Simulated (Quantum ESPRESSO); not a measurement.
# Pt(100) under a row of overlayers, part 11 of 12

Which overlayers raise and which lower the work function of Pt(100), and does electronegativity predict it?

Quantum ESPRESSO 7.5; plane-wave DFT, PBE, GBRV ultrasoft pseudopotentials.

So far. Step 17 (Ground state, Au overlayer): Inside the slab this potential holds the local part of the pseudopotentials, which can be repulsive at the nuclei; only its value in the vacuum has a meaning of its own. Step 18 (Projections on atomic orbitals, Au overlayer): The atomic orbitals miss 0.1 % of the occupied states; for empty states the projections can miss much more.

**19. Relaxation with pw.x, Pd overlayer**

System of this step: Pt(100), 5 layers, one monolayer of Pd on top sites. The cell holds 6 atoms: 5 Pt and 1 Pd. Its edges and angles: a = 2.772 Å, b = 2.772 Å, c = 26.840 Å, α = 90.0°, β = 90.0°, γ = 90.0°. It derives from Pt. Vacuum lies along c.

Input file Pd.relax.in:

```
&control
  prefix = 'Pd.relax'
  outdir = './out'
  pseudo_dir = './pseudo'
  nstep = 40
  forc_conv_thr = 0.001
  calculation = 'relax'
/
&system
  ibrav = 0
  nat = 6
  ntyp = 2
  ecutwfc = 40
  ecutrho = 200
  occupations = 'smearing'
  smearing = 'mv'
  degauss = 0.02
/
&electrons
  conv_thr = 1e-07
  mixing_beta = 0.4
  electron_maxstep = 120
  mixing_mode = 'local-TF'
/
&ions
/
ATOMIC_SPECIES
  Pt  195.0840  pt_pbe_v1.4.uspp.F.UPF
  Pd  106.4200  pd_pbe_v1.4.uspp.F.UPF
CELL_PARAMETERS angstrom
  2.77185858225127 0.00000000000000 0.00000000000000
  0.00000000000000 2.77185858225127 0.00000000000000
  0.00000000000000 0.00000000000000 26.84000000000000
ATOMIC_POSITIONS crystal
  Pt  0.000000000000 0.000000000000 0.309239940387 0 0 0
  Pt  0.500000000000 0.500000000000 0.382265275708 0 0 0
  Pt  0.000000000000 0.000000000000 0.455290611028 0 0 0
  Pt  0.500000000000 0.500000000000 0.528315946349
  Pt  0.000000000000 0.000000000000 0.601341281669
  Pd  0.000000000000 0.000000000000 0.703800298063
K_POINTS automatic
  10 10 1 0 0 0
```

Command:

```sh
> OMP_NUM_THREADS=1 mpirun -n 4 pw.x -nk 4 -in Pd.relax.in > Pd.relax.out
```

Output:

```text
[banner, memory and clock lines left out]
Program PWSCF v.7.5 starts
[...]
Message from routine setup:
[...]
number of electrons       =        96.00
     number of Kohn-Sham states=           58
     kinetic-energy cutoff     =      40.0000  Ry
     charge density cutoff     =     200.0000  Ry
[...]
number of k points=    21  Marzari-Vanderbilt smearing, width (Ry)=  0.0200
[...]
Dense  grid:    66601 G-vectors     FFT dimensions: (  24,  24, 240)
[...]
negative rho (up, down):  1.041E+00 0.000E+00
     Starting wfcs are   72 randomized atomic wfcs
[...]
negative rho (up, down):  9.820E-01 0.000E+00
[...]
estimated scf accuracy    <      17.69757837 Ry
[...]
negative rho (up, down):  9.547E-01 0.000E+00
[...]
estimated scf accuracy    <       2.33937873 Ry
[...]
negative rho (up, down):  9.542E-01 0.000E+00
[...]
estimated scf accuracy    <       0.24550027 Ry
[...]
negative rho (up, down):  9.638E-01 0.000E+00
[...]
estimated scf accuracy    <       0.02449587 Ry
[...]
negative rho (up, down):  9.794E-01 0.000E+00
[...]
estimated scf accuracy    <       0.00530612 Ry
[...]
negative rho (up, down):  9.870E-01 0.000E+00
[...]
estimated scf accuracy    <       0.00121993 Ry
[...]
negative rho (up, down):  9.846E-01 0.000E+00
[...]
estimated scf accuracy    <       0.00081782 Ry
[...]
negative rho (up, down):  9.838E-01 0.000E+00
[...]
estimated scf accuracy    <       0.00054777 Ry
[...]
negative rho (up, down):  9.802E-01 0.000E+00
[...]
estimated scf accuracy    <       0.00043362 Ry
[...]
negative rho (up, down):  9.780E-01 0.000E+00
[...]
estimated scf accuracy    <       0.00016945 Ry
[...]
negative rho (up, down):  9.749E-01 0.000E+00
[...]
estimated scf accuracy    <       0.00006458 Ry
[...]
negative rho (up, down):  9.737E-01 0.000E+00
[...]
estimated scf accuracy    <       0.00001977 Ry
[...]
negative rho (up, down):  9.739E-01 0.000E+00
[...]
estimated scf accuracy    <       0.00001610 Ry
[...]
negative rho (up, down):  9.737E-01 0.000E+00
[...]
estimated scf accuracy    <       0.00000288 Ry
[...]
negative rho (up, down):  9.735E-01 0.000E+00
[...]
estimated scf accuracy    <       0.00000289 Ry
[...]
negative rho (up, down):  9.736E-01 0.000E+00
[...]
estimated scf accuracy    <       0.00000013 Ry
[...]
negative rho (up, down):  9.737E-01 0.000E+00
[...]
the Fermi energy is     6.6119 ev
!    total energy              =   -1252.00884746 Ry
     estimated scf accuracy    <       0.00000003 Ry
     smearing contrib. (-TS)   =       0.00058714 Ry
     internal energy E=F+TS    =   -1252.00943459 Ry
[...]
one-electron contribution =  -10631.93390296 Ry
     hartree contribution      =    5349.60829427 Ry
     xc contribution           =    -315.65945666 Ry
     ewald contribution        =    4345.97563075 Ry
     convergence has been achieved in  17 iterations
     negative rho (up, down):  9.737E-01 0.000E+00
[...]
Total force =     0.062019     Total SCF correction =     0.000274
[...]
negative rho (up, down):  9.758E-01 0.000E+00
[...]
negative rho (up, down):  9.753E-01 0.000E+00
[...]
estimated scf accuracy    <       0.22606390 Ry
[...]
negative rho (up, down):  9.755E-01 0.000E+00
[...]
estimated scf accuracy    <       0.07425309 Ry
[...]
negative rho (up, down):  9.755E-01 0.000E+00
[...]
estimated scf accuracy    <       0.00783914 Ry
[...]
negative rho (up, down):  9.755E-01 0.000E+00
[...]
estimated scf accuracy    <       0.00304579 Ry
[...]
negative rho (up, down):  9.756E-01 0.000E+00
[...]
estimated scf accuracy    <       0.00010406 Ry
[...]
negative rho (up, down):  9.756E-01 0.000E+00
[...]
estimated scf accuracy    <       0.00000669 Ry
[...]
negative rho (up, down):  9.756E-01 0.000E+00
[...]
estimated scf accuracy    <       0.00000399 Ry
[...]
negative rho (up, down):  9.756E-01 0.000E+00
[...]
estimated scf accuracy    <       0.00000253 Ry
[...]
negative rho (up, down):  9.756E-01 0.000E+00
[...]
estimated scf accuracy    <       0.00000050 Ry
[...]
negative rho (up, down):  9.757E-01 0.000E+00
[...]
estimated scf accuracy    <       0.00000018 Ry
[...]
negative rho (up, down):  9.757E-01 0.000E+00
[...]
the Fermi energy is     6.6254 ev
!    total energy              =   -1252.01236297 Ry
     estimated scf accuracy    <       0.00000003 Ry
     smearing contrib. (-TS)   =       0.00033514 Ry
     internal energy E=F+TS    =   -1252.01269811 Ry
[...]
one-electron contribution =  -10634.53617690 Ry
     hartree contribution      =    5350.95580363 Ry
     xc contribution           =    -315.65383577 Ry
     ewald contribution        =    4347.22151093 Ry
     convergence has been achieved in  11 iterations
     negative rho (up, down):  9.757E-01 0.000E+00
[...]
Total force =     0.051568     Total SCF correction =     0.000969
[...]
WARNING: bfgs curvature condition failed, Theta= 0.971
[...]
negative rho (up, down):  9.760E-01 0.000E+00
[...]
negative rho (up, down):  9.754E-01 0.000E+00
[...]
estimated scf accuracy    <       0.36992944 Ry
[...]
negative rho (up, down):  9.756E-01 0.000E+00
[...]
estimated scf accuracy    <       0.12213186 Ry
[...]
negative rho (up, down):  9.756E-01 0.000E+00
[...]
estimated scf accuracy    <       0.01277894 Ry
[...]
negative rho (up, down):  9.756E-01 0.000E+00
[...]
estimated scf accuracy    <       0.00413379 Ry
[...]
negative rho (up, down):  9.756E-01 0.000E+00
[...]
estimated scf accuracy    <       0.00010884 Ry
[...]
negative rho (up, down):  9.757E-01 0.000E+00
[...]
estimated scf accuracy    <       0.00001205 Ry
[...]
negative rho (up, down):  9.757E-01 0.000E+00
[...]
estimated scf accuracy    <       0.00000631 Ry
[...]
negative rho (up, down):  9.757E-01 0.000E+00
[...]
estimated scf accuracy    <       0.00000453 Ry
[...]
negative rho (up, down):  9.757E-01 0.000E+00
[...]
estimated scf accuracy    <       0.00000090 Ry
[...]
negative rho (up, down):  9.758E-01 0.000E+00
[...]
estimated scf accuracy    <       0.00000028 Ry
[...]
negative rho (up, down):  9.758E-01 0.000E+00
[...]
estimated scf accuracy    <       0.00000008 Ry
[...]
negative rho (up, down):  9.758E-01 0.000E+00
[...]
the Fermi energy is     6.6445 ev
!    total energy              =   -1252.01563379 Ry
     estimated scf accuracy    <          8.6E-09 Ry
     smearing contrib. (-TS)   =       0.00009510 Ry
     internal energy E=F+TS    =   -1252.01572890 Ry
[...]
one-electron contribution =  -10639.42547541 Ry
     hartree contribution      =    5353.44810563 Ry
     xc contribution           =    -315.64992481 Ry
     ewald contribution        =    4349.61156569 Ry
     convergence has been achieved in  12 iterations
     negative rho (up, down):  9.758E-01 0.000E+00
[...]
Total force =     0.039030     Total SCF correction =     0.000427
[...]
negative rho (up, down):  9.778E-01 0.000E+00
[...]
negative rho (up, down):  9.770E-01 0.000E+00
[...]
estimated scf accuracy    <       1.10577881 Ry
[...]
negative rho (up, down):  9.774E-01 0.000E+00
[...]
estimated scf accuracy    <       0.32638655 Ry
[...]
negative rho (up, down):  9.775E-01 0.000E+00
[...]
estimated scf accuracy    <       0.03554175 Ry
[...]
negative rho (up, down):  9.776E-01 0.000E+00
[...]
estimated scf accuracy    <       0.00998934 Ry
[...]
negative rho (up, down):  9.777E-01 0.000E+00
[...]
estimated scf accuracy    <       0.00024420 Ry
[...]
negative rho (up, down):  9.777E-01 0.000E+00
[...]
estimated scf accuracy    <       0.00004266 Ry
[...]
negative rho (up, down):  9.776E-01 0.000E+00
[...]
estimated scf accuracy    <       0.00001934 Ry
[...]
negative rho (up, down):  9.776E-01 0.000E+00
[...]
estimated scf accuracy    <       0.00001852 Ry
[...]
negative rho (up, down):  9.777E-01 0.000E+00
[...]
estimated scf accuracy    <       0.00000361 Ry
[...]
negative rho (up, down):  9.779E-01 0.000E+00
[...]
estimated scf accuracy    <       0.00000062 Ry
[...]
negative rho (up, down):  9.779E-01 0.000E+00
[...]
estimated scf accuracy    <       0.00000036 Ry
[...]
negative rho (up, down):  9.779E-01 0.000E+00
[...]
estimated scf accuracy    <       0.00000003 Ry
[...]
negative rho (up, down):  9.779E-01 0.000E+00
[...]
the Fermi energy is     6.6762 ev
!    total energy              =   -1252.01872120 Ry
     estimated scf accuracy    <          6.3E-09 Ry
     smearing contrib. (-TS)   =      -0.00020359 Ry
     internal energy E=F+TS    =   -1252.01851761 Ry
[...]
one-electron contribution =  -10649.91084807 Ry
     hartree contribution      =    5358.76565172 Ry
     xc contribution           =    -315.64915004 Ry
     ewald contribution        =    4354.77582878 Ry
     convergence has been achieved in  13 iterations
     negative rho (up, down):  9.779E-01 0.000E+00
[...]
Total force =     0.017522     Total SCF correction =     0.000373
[...]
negative rho (up, down):  9.758E-01 0.000E+00
[...]
negative rho (up, down):  9.753E-01 0.000E+00
[...]
estimated scf accuracy    <       0.48406431 Ry
[...]
negative rho (up, down):  9.756E-01 0.000E+00
[...]
estimated scf accuracy    <       0.16790936 Ry
[...]
negative rho (up, down):  9.756E-01 0.000E+00
[...]
estimated scf accuracy    <       0.01299337 Ry
[...]
negative rho (up, down):  9.756E-01 0.000E+00
[...]
estimated scf accuracy    <       0.00414227 Ry
[...]
negative rho (up, down):  9.756E-01 0.000E+00
[...]
estimated scf accuracy    <       0.00008329 Ry
[...]
negative rho (up, down):  9.756E-01 0.000E+00
[...]
estimated scf accuracy    <       0.00000739 Ry
[...]
negative rho (up, down):  9.756E-01 0.000E+00
[...]
estimated scf accuracy    <       0.00000537 Ry
[...]
negative rho (up, down):  9.757E-01 0.000E+00
[...]
estimated scf accuracy    <       0.00000315 Ry
[...]
negative rho (up, down):  9.757E-01 0.000E+00
[...]
estimated scf accuracy    <       0.00000091 Ry
[...]
negative rho (up, down):  9.758E-01 0.000E+00
[...]
estimated scf accuracy    <       0.00000016 Ry
[...]
negative rho (up, down):  9.758E-01 0.000E+00
[...]
estimated scf accuracy    <       0.00000004 Ry
[...]
negative rho (up, down):  9.758E-01 0.000E+00
[...]
the Fermi energy is     6.6929 ev
!    total energy              =   -1252.01917806 Ry
     estimated scf accuracy    <          7.5E-09 Ry
     smearing contrib. (-TS)   =      -0.00037100 Ry
     internal energy E=F+TS    =   -1252.01880706 Ry
[...]
one-electron contribution =  -10657.29950299 Ry
     hartree contribution      =    5362.49275492 Ry
     xc contribution           =    -315.65135438 Ry
     ewald contribution        =    4358.43929539 Ry
     convergence has been achieved in  12 iterations
     negative rho (up, down):  9.758E-01 0.000E+00
[...]
Total force =     0.013710     Total SCF correction =     0.000156
[...]
negative rho (up, down):  9.742E-01 0.000E+00
[...]
negative rho (up, down):  9.741E-01 0.000E+00
[...]
estimated scf accuracy    <       0.00681881 Ry
[...]
negative rho (up, down):  9.742E-01 0.000E+00
[...]
estimated scf accuracy    <       0.00282378 Ry
[...]
negative rho (up, down):  9.741E-01 0.000E+00
[...]
estimated scf accuracy    <       0.00009891 Ry
[...]
negative rho (up, down):  9.741E-01 0.000E+00
[...]
estimated scf accuracy    <       0.00005487 Ry
[...]
negative rho (up, down):  9.741E-01 0.000E+00
[...]
estimated scf accuracy    <       0.00000584 Ry
[...]
negative rho (up, down):  9.741E-01 0.000E+00
[...]
estimated scf accuracy    <       0.00000016 Ry
[...]
negative rho (up, down):  9.741E-01 0.000E+00
[...]
estimated scf accuracy    <       0.00000005 Ry
[...]
negative rho (up, down):  9.741E-01 0.000E+00
[...]
estimated scf accuracy    <          7.1E-09 Ry
[...]
negative rho (up, down):  9.741E-01 0.000E+00
[...]
estimated scf accuracy    <          5.1E-09 Ry
[...]
negative rho (up, down):  9.741E-01 0.000E+00
[...]
```

Run time: 6.4 min. Hardware: 4 MPI ranks of Arm Neoverse V2, shared host; peak memory 0.72 GiB; 26 min of CPU time.

Relaxation path:

| step | energy less that of the first step (eV) | largest force (eV/Å) |
| --- | --- | --- |
| 1 | 0.0000 | 1.2591 |
| 2 | -0.0478 | 0.9803 |
| 3 | -0.0923 | 0.6795 |
| 4 | -0.1343 | 0.3603 |
| 5 | -0.1406 | 0.2722 |
| 6 | -0.1425 | 0.1879 |
| 7 | -0.1435 | 0.1058 |
| 8 | -0.1440 | 0.0057 |

The atoms that moved most (Å):

| atom | dx | dy | dz | length |
| --- | --- | --- | --- | --- |
| Pd6 | 0.000 | 0.000 | -0.110 | 0.110 |
| Pt5 | 0.000 | 0.000 | 0.107 | 0.107 |
| Pt4 | 0.000 | 0.000 | 0.058 | 0.058 |

The relaxation lowers the energy by 24 meV an atom. On the free atoms the largest force ends at 0.006 eV/Å.

Read from the output:

| Quantity | Value |
| --- | --- |
| free energy | -17034.5922 eV |
| Fermi energy | 6.691 eV |

(Continued in part 12 of 12.)

[Logs are printed without paths, hosts, clocks, repeated set-up lines and the standing remarks that a program may print on its own settings, such as how far it seeks lower states.]

[Hosts, paths, dates, database ids (printed as entryN), source tags and the programs' standing remarks are cut or masked in the printed files.]

[Maps of the electrostatic potential energy from the unnamed code leave out the sawtooth potential of an applied field or a dipole correction, so their vacuum need not be flat; planar profiles and work functions include it.]
